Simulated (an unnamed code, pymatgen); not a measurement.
# TlCuGeSe4: calculated diffraction lines

```cif
data_sample
_cell_length_a 5.58073
_cell_length_b 5.58073
_cell_length_c 11.88916
_cell_angle_alpha 90.0000
_cell_angle_beta 90.0000
_cell_angle_gamma 90.0000
_space_group_name_H-M_alt 'I-4'
_space_group_IT_number 82
loop_
_space_group_symop_operation_xyz
  'x,y,z'
  'y,-x,-z'
  '-x,-y,z'
  '-y,x,-z'
  'x+1/2,y+1/2,z+1/2'
  'y+1/2,-x+1/2,-z+1/2'
  '-x+1/2,-y+1/2,z+1/2'
  '-y+1/2,x+1/2,-z+1/2'
loop_
_atom_site_label
_atom_site_type_symbol
_atom_site_fract_x
_atom_site_fract_y
_atom_site_fract_z
_atom_site_occupancy
  Tl1 Tl 0.500000 0.500000 0.000000 1
  Se1 Se 0.21212 0.78403 0.13151 1
  Ge1 Ge 0.000000 0.500000 0.250000 1
  Cu1 Cu 0.500000 0.000000 0.250000 1
```

A made-up structure: cell and coordinates come from a PBE relaxation of a made-up starting structure.

Give the powder pattern for neutrons of λ = 1.494 Å, 2θ from 1° to 40° (lines of intensity 1 or more; isotropic B of 1.02 Å² (Tl), 1.52 Å² (Se), 1.36 Å² (Ge) and 1.16 Å² (Cu)).

```tsv
2θ (°)	d (Å)	I	hkl
14.438	5.9446	5.2	002
17.007	5.0519	2.6	101
21.824	3.9462	1.5	110
26.266	3.2877	100.0	112
26.733	3.2312	13.3	103
35.616	2.4425	19.4	211
36.678	2.3742	3.3	114
39.934	2.1875	4.6	105
```

The strongest lines are 112 at 26.27°, 211 at 35.62° and 103 at 26.73°. These are simulated lines (pymatgen; kinematic powder neutron diffraction, constant wavelength, bound coherent scattering lengths of natural elements, Lorentz factor 1/(sin² θ cos θ), nuclear scattering alone). In this Laue class inequivalent planes fall at the same angle; a line is named by one strong member, which may differ between radiations.

What the underlying runs cost (TlCuGeSe4), all on 4 threads of AMD EPYC 9R14 (Zen 4), shared host:

| program | run | level | atoms | k-mesh | cutoff | wall time |
| --- | --- | --- | --- | --- | --- | --- |
| pymatgen | neutron powder pattern | – | – | – | – | 1.1 s |
| unnamed code | cell relaxation | PBE, spin-polarised | 7 | 7×7×7 | 420 eV | 1.8 min |

[Logs are printed without paths, hosts, clocks, repeated set-up lines and the standing remarks that a program may print on its own settings, such as how far it seeks lower states.]

[A formula made up here can match a known compound.]
